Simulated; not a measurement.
# Antifluorite-type Na2S, size series (48 atoms): a short ab initio trajectory

How do the atoms of antifluorite-type Na2S, size series (48 atoms) move, and what local order do they keep?

Program: an electronic-structure code. Level of theory: Kohn-Sham DFT, r2SCAN, PAW (set soft_2), plane waves. Results are calculated unless marked as measured.

## Step 1: The structure

The cell holds 48 atoms: 16 S and 32 Na. Cell: a = 13.080 Å, b = 13.080 Å, c = 6.540 Å, α = 90.0°, β = 90.0°, γ = 90.0°. It derives from Na2S (fluorite-type), repeated 2×2×1. Antifluorite-type Na2S (a = 6.54 Å), 2 x 2 x 1 conventional cells; every coordinate displaced by a Gaussian of 0.03 Å.

## Step 2: Dynamics started at 300 K

A Nosé–Hoover thermostat steers the temperature while disturbing the dynamics little. The time step is 2.0 fs.

File input.yaml:

```yaml
crystal:
  lattice:
    - [13.08, 0.0, 0.0]
    - [0.0, 13.08, 0.0]
    - [0.0, 0.0, 6.54]
  atoms:
    - { symbol: S, position: [0.00351, 0.00317, 0.99567] }
    - { symbol: Na, position: [0.12425, 0.12701, 0.24821] }
    - { symbol: Na, position: [0.37367, 0.3742, 0.74715] }
    - { symbol: S, position: [0.00116, 0.25339, 0.50018] }
    - { symbol: Na, position: [0.12636, 0.37021, 0.75322] }
    - { symbol: Na, position: [0.3769, 0.12525, 0.25067] }
    - { symbol: S, position: [0.25504, 0.99919, 0.50224] }
    - { symbol: Na, position: [0.3777, 0.12219, 0.74723] }
    - { symbol: Na, position: [0.12238, 0.37448, 0.24826] }
    - { symbol: S, position: [0.25219, 0.254, 0.00078] }
    - { symbol: Na, position: [0.37557, 0.37577, 0.25441] }
    - { symbol: Na, position: [0.12228, 0.12811, 0.75358] }
    - { symbol: S, position: [0.99884, 0.50173, 0.99362] }
    - { symbol: Na, position: [0.12418, 0.62691, 0.24762] }
    - { symbol: Na, position: [0.37613, 0.8764, 0.74511] }
    - { symbol: S, position: [0.99932, 0.75362, 0.4943] }
    - { symbol: Na, position: [0.12475, 0.87659, 0.74757] }
    - { symbol: Na, position: [0.37628, 0.62955, 0.25127] }
    - { symbol: S, position: [0.25024, 0.49854, 0.4992] }
    - { symbol: Na, position: [0.37606, 0.62019, 0.74867] }
    - { symbol: Na, position: [0.12438, 0.87326, 0.23882] }
    - { symbol: S, position: [0.25272, 0.75262, 0.99835] }
    - { symbol: Na, position: [0.37557, 0.87558, 0.25362] }
    - { symbol: Na, position: [0.12508, 0.62589, 0.75045] }
    - { symbol: S, position: [0.49813, 0.99801, 0.00043] }
    - { symbol: Na, position: [0.62137, 0.12591, 0.25298] }
    - { symbol: Na, position: [0.8756, 0.37467, 0.74693] }
    - { symbol: S, position: [0.49645, 0.25293, 0.50363] }
    - { symbol: Na, position: [0.6221, 0.3698, 0.7538] }
    - { symbol: Na, position: [0.87591, 0.12786, 0.24813] }
    - { symbol: S, position: [0.75034, 0.99893, 0.49506] }
    - { symbol: Na, position: [0.8725, 0.12375, 0.75361] }
    - { symbol: Na, position: [0.62329, 0.37443, 0.24442] }
    - { symbol: S, position: [0.75335, 0.2511, 0.00188] }
    - { symbol: Na, position: [0.87615, 0.3768, 0.2467] }
    - { symbol: Na, position: [0.62571, 0.12502, 0.74702] }
    - { symbol: S, position: [0.5025, 0.50012, 0.99888] }
    - { symbol: Na, position: [0.6226, 0.63175, 0.26216] }
    - { symbol: Na, position: [0.87488, 0.87718, 0.74903] }
    - { symbol: S, position: [0.50298, 0.75223, 0.506] }
    - { symbol: Na, position: [0.62434, 0.87355, 0.74662] }
    - { symbol: Na, position: [0.87259, 0.62203, 0.25325] }
    - { symbol: S, position: [0.75387, 0.49738, 0.49726] }
    - { symbol: Na, position: [0.87507, 0.6258, 0.75732] }
    - { symbol: Na, position: [0.62762, 0.87395, 0.25232] }
    - { symbol: S, position: [0.74764, 0.74989, 0.99201] }
    - { symbol: Na, position: [0.87326, 0.87594, 0.2546] }
    - { symbol: Na, position: [0.62793, 0.62788, 0.74483] }
kpoints:
  mp_grid: { grid: [1, 1, 1] }
hamiltonian:
  xc: r2scan
scf:
  occupations: { method: fixed }
output:
  forces: true
md:
  timestep: 2.0
  n_steps: 56
  ensemble: nvt_nose_hoover
  temperature: 300
  initial_velocities: maxwell_boltzmann
  seed: 6011
```

The run is started by

```console
$ dft run input.yaml --threads 4 --pin off --max-ram 8192MiB --backend cpu --events-out ev --progress --plain --runs-dir out
```

Numbers of over 12 decimals in the logs are rounded to 6 here.

What it wrote:

```text
Warning: md: disabling space-group detection — thermal motion breaks the input geometry's symmetry, so no spatial operation reduces the k-mesh or symmetrises the density; time reversal is kept, so that k and −k are solved as one point where they differ and the mesh holds both, and exact exchange and, on two spinor components, a DFT+U term hold to it where the run has them: [...]
Engine: dft, aarch64-unknown-linux-gnu
Pseudopotentials: kind: paw
Pseudopotential: S, paw, valence charge 6, recommended cutoff 500 eV (meta_gga), S.paw
Pseudopotential: Na, paw, valence charge 9, recommended cutoff 500 eV (meta_gga), Na.paw
Functional definition: r2SCAN
  parameter k0 = 0.174
  parameter k1 = 0.065
  parameter a1 = 4.9479
  exchange = r2scan_x(k0 = k0, k1 = k1, a1 = a1)
  correlation = r2scan_c
Crystal: 48 atoms, lattice volume = 1118.905 Å³
Basis set: ecut = 500 eV, 28307 PW (Γ), exchange–correlation on 384×384×192 points (64 copies of the dense FFT grid, shifted against one another)
Bands: 240, of which v1, the nominal top of the filled ones, is band 192 counted from 1 (191 counted from 0)
Symmetry: 1 space group operations
k-points: 1
Non-local potential: S, projectors of the file, l = 0: 2, l = 1: 2, l = 2: 2
Non-local potential: Na, projectors of the file, l = 0: 3, l = 1: 2, l = 2: 1
PAW form: soft (Blöchl's): semilocal exchange-correlation on the pseudo side does not see the compensation charge
PAW frozen core: S, regenerated for the run's functional (the file was generated under x = pbe(κ = 0.804, μ = 0.219515), c = pbe(β = 0.066725))
PAW frozen core: Na, regenerated for the run's functional (the file was generated under x = pbe(κ = 0.804, μ = 0.219515), c = pbe(β = 0.066725))
PAW one-centre angular grid: S, 302 points (default); XC on 160 Gauss nodes
PAW one-centre angular grid: Na, 302 points (default); XC on 339 of its mesh's 2595 points in the sphere
Initial density: superposition of atomic densities (neutral atoms: chi_scale 0, normalization atom), corrected by the library's trained network
Initial wavefunctions: pseudopotential atomic-orbital guess
Functional: x = r2scan, c = r2scan; τ floored in thin density (d = 2e-4 eV/Å³)
SCF iter   1: F=—  HF=-62188.813368 eV  |F-HF|=—  |Δ(HF+E_count)|=         —  Δρ=7.42e-3  dr2=2.89e-1  dr2_τ=5.61e-2  ethr=1.77e-3  ⟨swp⟩=5.0  Hψ=657  notcnv=0  defer=42
preconditioner: auto → Resta (q_TF=auto, 2.283 Å⁻¹)  ε∞=2.6  [insulator: Δε(μ)=3.006 eV  Ē_g=9.838 eV  n_scr=232 (ndim 8)  ℏωp=12.6 eV  f_vac=0.116  ε∞_Penn≈2.6]
SCF iter   2: F=—  HF=-62189.020686 eV  |F-HF|=—  |Δ(HF+E_count)|=   2.07e-1  Δρ=2.46e-3  dr2=3.99e-2  dr2_τ=7.57e-3  ethr=7.52e-5  ⟨swp⟩=3.0  Hψ=457  notcnv=0  defer=46
SCF iter   3: F=—  HF=-62189.022359 eV  |F-HF|=—  |Δ(HF+E_count)|=   1.67e-3  Δρ=7.52e-4  dr2=4.97e-3  dr2_τ=3.28e-4  ethr=1.04e-5  ⟨swp⟩=2.0  Hψ=362  notcnv=0  defer=46
SCF iter   4: F=—  HF=-62189.023303 eV  |F-HF|=—  |Δ(HF+E_count)|=   9.44e-4  Δρ=6.25e-5  dr2=5.75e-5  dr2_τ=2.76e-6  ethr=1.30e-6  ⟨swp⟩=2.0  Hψ=247  notcnv=0  defer=46
SCF iter   5: F=—  HF=-62189.023427 eV  |F-HF|=—  |Δ(HF+E_count)|=   1.24e-4  Δρ=1.85e-5  dr2=3.97e-6  dr2_τ=3.01e-7  ethr=1.50e-8  ⟨swp⟩=2.0  Hψ=264  notcnv=0  defer=42
SCF iter   6: F=—  HF=-62189.023928 eV  |F-HF|=—  |Δ(HF+E_count)|=   5.01e-4  Δρ=4.20e-6  dr2=3.26e-7  dr2_τ=3.07e-8  ethr=1.03e-9  ⟨swp⟩=2.0  Hψ=264  notcnv=0  defer=40
SCF iter   7: F=-62189.023928 eV  HF=-62189.023928 eV  |F-HF|=2.02e-8  |Δ(HF+E_count)|=   1.54e-7  Δρ=1.33e-6  dr2=2.99e-8  dr2_τ=1.27e-9  ethr=1.25e-11  ⟨swp⟩=4.0  Hψ=692  notcnv=0
SCF 1 converged in 7 iterations: F = -62189.023928 eV  dr2 = 2.99e-8
  greatest PAW one-centre occupation: 1.000 electrons in one spin orbital (limit 2), on the Na atom at site 14 (counted from 0), in its partial waves of l = 0
md step     0: t =     0.00 fs  T =   300.0 K  F+E_penalty+E_count = -62189.02392790 eV  E_kin = 1.822566 eV  conserved = -62187.20136191 eV  (7 SCF iters)
[...]
md step     1: t =     2.00 fs  T =   296.4 K  F+E_penalty+E_count = -62189.00214709 eV  E_kin = 1.800833 eV  conserved = -62187.20131597 eV  (6 SCF iters)
[...]
md step     2: t =     4.00 fs  T =   290.4 K  F+E_penalty+E_count = -62188.96533080 eV  E_kin = 1.764112 eV  conserved = -62187.20124152 eV  (6 SCF iters)
md step     3: t =     6.00 fs  T =   282.0 K  F+E_penalty+E_count = -62188.91448495 eV  E_kin = 1.713427 eV  conserved = -62187.20114668 eV  (6 SCF iters)
md step     4: t =     8.00 fs  T =   271.6 K  F+E_penalty+E_count = -62188.85095057 eV  E_kin = 1.650151 eV  conserved = -62187.20103363 eV  (6 SCF iters)
md step     5: t =    10.00 fs  T =   259.4 K  F+E_penalty+E_count = -62188.77637189 eV  E_kin = 1.575963 eV  conserved = -62187.20090496 eV  (2 SCF iters)
md step     6: t =    12.00 fs  T =   245.7 K  F+E_penalty+E_count = -62188.69265426 eV  E_kin = 1.492799 eV  conserved = -62187.20076768 eV  (3 SCF iters)
md step     7: t =    14.00 fs  T =   230.9 K  F+E_penalty+E_count = -62188.60191255 eV  E_kin = 1.402801 eV  conserved = -62187.20062824 eV  (2 SCF iters)
md step     8: t =    16.00 fs  T =   215.3 K  F+E_penalty+E_count = -62188.50641670 eV  E_kin = 1.308263 eV  conserved = -62187.20048627 eV  (3 SCF iters)
md step     9: t =    18.00 fs  T =   199.4 K  F+E_penalty+E_count = -62188.40852381 eV  E_kin = 1.211568 eV  conserved = -62187.20033479 eV  (2 SCF iters)
md step    10: t =    20.00 fs  T =   183.5 K  F+E_penalty+E_count = -62188.31061376 eV  E_kin = 1.115093 eV  conserved = -62187.20017987 eV  (6 SCF iters)
md step    11: t =    22.00 fs  T =   168.1 K  F+E_penalty+E_count = -62188.21501551 eV  E_kin = 1.021157 eV  conserved = -62187.20003021 eV  (2 SCF iters)
md step    12: t =    24.00 fs  T =   153.4 K  F+E_penalty+E_count = -62188.12393388 eV  E_kin = 0.931941 eV  conserved = -62187.19989667 eV  (3 SCF iters)
md step    13: t =    26.00 fs  T =   139.8 K  F+E_penalty+E_count = -62188.03938047 eV  E_kin = 0.849431 eV  conserved = -62187.19978856 eV  (2 SCF iters)
md step    14: t =    28.00 fs  T =   127.6 K  F+E_penalty+E_count = -62187.96311022 eV  E_kin = 0.775368 eV  conserved = -62187.19970195 eV  (3 SCF iters)
md step    15: t =    30.00 fs  T =   117.1 K  F+E_penalty+E_count = -62187.89656608 eV  E_kin = 0.711187 eV  conserved = -62187.19963060 eV  (2 SCF iters)
md step    16: t =    32.00 fs  T =   108.3 K  F+E_penalty+E_count = -62187.84083937 eV  E_kin = 0.657965 eV  conserved = -62187.19958279 eV  (3 SCF iters)
md step    17: t =    34.00 fs  T =   101.5 K  F+E_penalty+E_count = -62187.79664843 eV  E_kin = 0.616417 eV  conserved = -62187.19956460 eV  (2 SCF iters)
md step    18: t =    36.00 fs  T =    96.6 K  F+E_penalty+E_count = -62187.76433136 eV  E_kin = 0.586906 eV  conserved = -62187.19956885 eV  (3 SCF iters)
md step    19: t =    38.00 fs  T =    93.7 K  F+E_penalty+E_count = -62187.74385416 eV  E_kin = 0.569434 eV  conserved = -62187.19959179 eV  (2 SCF iters)
md step    20: t =    40.00 fs  T =    92.8 K  F+E_penalty+E_count = -62187.73483808 eV  E_kin = 0.563670 eV  conserved = -62187.19963074 eV  (6 SCF iters)
md step    21: t =    42.00 fs  T =    93.7 K  F+E_penalty+E_count = -62187.73659873 eV  E_kin = 0.568988 eV  conserved = -62187.19968900 eV  (3 SCF iters)
md step    22: t =    44.00 fs  T =    96.2 K  F+E_penalty+E_count = -62187.74819213 eV  E_kin = 0.584507 eV  conserved = -62187.19977067 eV  (2 SCF iters)
md step    23: t =    46.00 fs  T =   100.3 K  F+E_penalty+E_count = -62187.76846718 eV  E_kin = 0.609171 eV  conserved = -62187.19985761 eV  (3 SCF iters)
[...]
md step    49: t =    98.00 fs  T =   184.0 K  F+E_penalty+E_count = -62188.02277602 eV  E_kin = 1.117834 eV  conserved = -62187.19997426 eV  (2 SCF iters)
md step    50: t =   100.00 fs  T =   181.3 K  F+E_penalty+E_count = -62187.99845763 eV  E_kin = 1.101572 eV  conserved = -62187.19993460 eV  (6 SCF iters)
md step    51: t =   102.00 fs  T =   178.9 K  F+E_penalty+E_count = -62187.97608473 eV  E_kin = 1.086982 eV  conserved = -62187.19990199 eV  (3 SCF iters)
md step    52: t =   104.00 fs  T =   176.9 K  F+E_penalty+E_count = -62187.95607842 eV  E_kin = 1.074526 eV  conserved = -62187.19987756 eV  (3 SCF iters)
md step    53: t =   106.00 fs  T =   175.2 K  F+E_penalty+E_count = -62187.93875580 eV  E_kin = 1.064571 eV  conserved = -62187.19985326 eV  (2 SCF iters)
md step    54: t =   108.00 fs  T =   174.0 K  F+E_penalty+E_count = -62187.92432604 eV  E_kin = 1.057361 eV  conserved = -62187.19983604 eV  (3 SCF iters)
md step    55: t =   110.00 fs  T =   173.3 K  F+E_penalty+E_count = -62187.91289593 eV  E_kin = 1.053036 eV  conserved = -62187.19983253 eV  (2 SCF iters)
[...]
md step    56: t =   112.00 fs  T =   173.1 K  F+E_penalty+E_count = -62187.90447642 eV  E_kin = 1.051656 eV  conserved = -62187.19983197 eV  (6 SCF iters)
iter 1 solved again at ethr=7.47e-12 eV; its pass at ethr=3.10e-3 eV (dr2=2.87e-8 eV) is discarded
SCF iter   1: F=—  HF=-62187.904476 eV  |F-HF|=—  |Δ(HF+E_count)|=         —  Δρ=1.29e-6  dr2=2.87e-8  dr2_τ=1.36e-9  ethr=7.47e-12  ⟨swp⟩=1.0  Hψ=583  notcnv=0  defer=40
preconditioner: auto → Resta (q_TF=auto, 2.283 Å⁻¹)  ε∞=2.7  [insulator: Δε(μ)=2.913 eV  Ē_g=9.686 eV  n_scr=232 (ndim 8)  ℏωp=12.6 eV  f_vac=0.124  ε∞_Penn≈2.7]
SCF iter   2: F=-62187.904476 eV  HF=-62187.904476 eV  |F-HF|=6.56e-9  |Δ(HF+E_count)|=   9.84e-9  Δρ=7.24e-7  dr2=1.00e-8  dr2_τ=1.67e-10  ethr=7.46e-12  ⟨swp⟩=3.0  Hψ=500  notcnv=0
SCF 58 converged in 2 iterations: F = -62187.904476 eV  dr2 = 1.00e-8
SCF converged after 2 iterations
Free energy (F): -62187.904476 eV
Harris-Foulkes:  -62187.904476 eV  (|F-HF|=6.56e-9)
Internal energy: -62187.904476 eV  (E = F + TS)
E sigma→0 (E₀):  -62187.904476 eV
Fermi energy:    1.843252 eV
--- Per-component energies (eV) ---
  E_band       = -7490.120035
  E_kinetic    = 5595.160647
  E_local      = -45358.868574  (includes V_loc(G=0)·N_el)
  E_nonlocal   = 4161.831191
  E_hartree    = 16478.697861
  E_xc         = -2663.489356
  E_vxc        = -3305.631779  (∫ρ·V_xc dr)
  E_paw        = -18318.032645  (= ΣΔE_a)
  E_vpaw       = -1769.619021  (= ΣTr[D̂ρ^β])
  E_aug_tail   = -0.000006  (compensation charges beyond the density's cutoff)
  E_vtau       = 229.611789  (kinetic-family band-sum trace: ∫τ·v_τ [+ j·A + Jᵃ·Aᵃ] dr)
  E_ewald      = -22080.606774
  E_core_change = -2.596821  (= ΣΔE_core)
  E_smearing   = -0.000000  (= −TS)
  E_closure    = -0.000000  (closes the sum)
  Σ components = -62187.904476   (vs F -62187.904476, Δ=0.00e0)
--- Forces (eV/Å), atoms counted from 1 ---
  atom   1  S     -0.17205855     0.12386810     0.07517247
  atom   2  Na     0.02139985     0.06492836    -0.25119508
  atom   3  Na     0.05128789    -0.27090043     0.06630596
  atom   4  S     -0.39321474    -0.27954024     0.36516108
  atom   5  Na    -0.14681867    -0.01735286     0.13302719
  atom   6  Na     0.21458063     0.34143477    -0.46435625
  atom   7  S     -0.10945682    -0.35483192     0.67089719
  atom   8  Na     0.30447383    -0.10800670     0.10361029
  atom   9  Na    -0.25228565     0.16049930    -0.15023568
  atom  10  S      0.56855867    -0.16769053     0.33508553
  atom  11  Na    -0.09604860    -0.16801570    -0.15439378
  atom  12  Na    -0.13290791    -0.00414468    -0.30106248
  atom  13  S      0.03692290    -0.19259436     0.24445181
  atom  14  Na    -0.09661897     0.17354895     0.22328618
[...]
atom  47  Na    -0.34652826     0.32694478    -0.70445714
  atom  48  Na     0.17955221     0.34972989    -0.03898691
  max |Σ_I F_I| component: 6.91e-5 eV/Å
--- MD trajectory: 56 steps, t = 0.0 → 112.0 fs ---
  final state: T = 173.1 K   F+E_penalty+E_count = -62187.90447642 eV   E_kin = 1.051656 eV
  conserved energy: peak-to-peak 1.797e-3 eV (3.744e-5 eV/atom) over 112.0 fs
```

Elapsed: 11 min, on 4 threads of Arm Neoverse V2, shared host; peak memory 2.6 GiB; 42 min of CPU time.

The program notes that it switched symmetry off.

Rows from the run:

```
time (fs)  T (K)  potential (meV/atom)  conserved (meV/atom)
      0.0    300                   0.0                  0.00
      8.0    272                   3.6                  0.01
     14.0    231                   8.8                  0.02
     22.0    168                  16.9                  0.03
     30.0    117                  23.5                  0.04
     38.0     94                  26.7                  0.04
     44.0     96                  26.6                  0.03
     52.0    119                  24.1                  0.03
     60.0    153                  20.6                  0.02
     68.0    182                  17.7                  0.02
     74.0    196                  16.7                  0.02
     82.0    202                  17.0                  0.02
     90.0    195                  18.7                  0.02
     98.0    184                  20.9                  0.03
    104.0    177                  22.2                  0.03
    112.0    173                  23.3                  0.03
```

Mean square displacement from the first frame to the last: S 0.026 Å², Na 0.040 Å².

Mean square displacement against time lag:

```
time lag (fs)  Na (Å²)   S (Å²)
          2.0   6.8e-5   6.2e-5
          4.0   2.7e-4   2.5e-4
          6.0   6.0e-4   5.5e-4
          8.0  0.00106   9.7e-4
         10.0  0.00164  0.00149
         12.0  0.00234  0.00213
         14.0  0.00314  0.00286
         16.0  0.00405  0.00368
         20.0  0.00614  0.00557
         22.0  0.00731  0.00663
         24.0  0.00856  0.00775
         26.0  0.00986  0.00892
         28.0   0.0112   0.0101
         30.0   0.0126   0.0114
         32.0   0.0141   0.0127
         34.0   0.0156   0.0140
         38.0   0.0186   0.0166
         40.0   0.0201   0.0179
         42.0   0.0216   0.0192
         44.0   0.0232   0.0205
         46.0   0.0247   0.0217
         48.0   0.0261   0.0229
         50.0   0.0276   0.0241
         52.0   0.0290   0.0252
         56.0   0.0316   0.0273
```

Over the second half of 112 fs the temperature averages 182 K with swings of 17 K r.m.s. The conserved energy stays within 0.037 meV/atom, peak to peak. From first frame to last Na has the largest mean square displacement, 0.040 Å² at the end; the farthest move is 0.36 Å. The mean temperature of 182 K lies well off the 300 K of the input, so the thermostat hasn't yet brought the run to equilibrium. The run spans 0.11 ps, too short for its means to be equilibrium values.

## Step 3: Local order late in the run

The g(r) is a mean over the second half; what follows it is taken at the last frame.

Density 1.85 g/cm³, 23.31 Å³ an atom.

Mean of 16 frames. g(r), total and by pair (bins of 0.2 Å):

```
r (Å)  total  Na-Na  Na-S   S-S
 2.50   0.01   0.00  0.02  0.00
 2.70   2.76   0.00  6.18  0.00
 2.90   3.01   0.05  6.72  0.00
 3.10   1.21   1.80  0.91  0.00
 3.30   2.31   5.18  0.02  0.00
 3.50   0.34   0.76  0.00  0.00
 3.70   0.00   0.00  0.00  0.00
 3.90   0.00   0.00  0.00  0.00
 4.10   0.01   0.02  0.00  0.00
 4.30   0.25   0.53  0.00  0.09
 4.50   2.12   3.08  0.00  6.75
 4.70   2.40   3.41  0.00  7.93
 4.90   0.42   0.73  0.00  0.87
 5.10   0.26   0.06  0.51  0.00
 5.30   1.97   0.09  4.34  0.00
 5.50   2.98   1.07  5.62  0.00
 5.70   1.14   1.69  0.87  0.00
 5.90   0.27   0.59  0.02  0.00
 6.10   0.01   0.03  0.00  0.00
 6.30   0.09   0.15  0.00  0.23
 6.50   0.95   1.40  0.00  2.98
 6.70   0.28   0.41  0.05  0.71
 6.90   0.56   0.09  1.18  0.00
 7.10   2.18   1.42  3.48  0.00
 7.30   2.12   3.07  1.70  0.00
 7.50   0.75   1.52  0.17  0.00
 7.70   0.30   0.58  0.00  0.38
 7.90   1.45   2.11  0.00  4.62
```

Bonds by pair of elements; cutoffs follow the first minimum of g(r), held within bounds set by covalent radii, and pairs that aren't listed don't count as bonded:

```
pair A-B  cutoff (Å)  bonds  mean length (Å)  spread (Å)  shortest (Å)  B about A  A about B
    Na-S        3.52    128             2.84       0.123           2.6          4          8
```

How many atoms have how many bonded neighbours:

```
element  mean   4   8
     Na     4  32   0
      S     8   0  16
```

Bond angles, per cent of each kind in bins of 5°:

```
angle (°)  Na-S-Na  S-Na-S
    60–65      1.1     0.0
    65–70     17.0     0.0
    70–75     21.9     0.0
    75–80      2.9     0.0
    80–85      0.0     0.0
    85–90      0.0     0.0
    90–95      0.0     0.0
   95–100      0.0     1.0
  100–105      3.8    10.4
  105–110     22.1    43.2
  110–115     13.6    38.5
  115–120      3.1     6.2
  120–125      0.2     0.5
  125–130      0.0     0.0
  130–135      0.0     0.0
  135–140      0.0     0.0
  140–145      0.0     0.0
  145–150      0.0     0.0
  150–155      0.0     0.0
  155–160      0.0     0.0
  160–165      0.0     0.0
  165–170      0.0     0.0
  170–175      5.1     0.0
  175–180      9.2     0.0
```

Bond angles (no mean is given where the spread exceeds 20°):

```
  angle  count  mean (°)  spread (°)
Na-S-Na    448         -           -
 S-Na-S    192       109         3.6
```

For some of the pairs, g(r) has its first main peak near 3.27 Å (Na-Na), 2.80 Å (Na-S) and 4.62 Å (S-S). With the cutoffs above, all Na atoms have 4 and all S atoms have 8 bonded neighbours.

[end of part 1 of 2]

[Logs are printed without paths, hosts, clocks, repeated set-up lines and the standing remarks that a program may print on its own settings, such as how far it seeks lower states.]

[Hosts, paths, dates, database ids (printed as entryN), source tags and the programs' standing remarks are cut or masked in the printed files.]
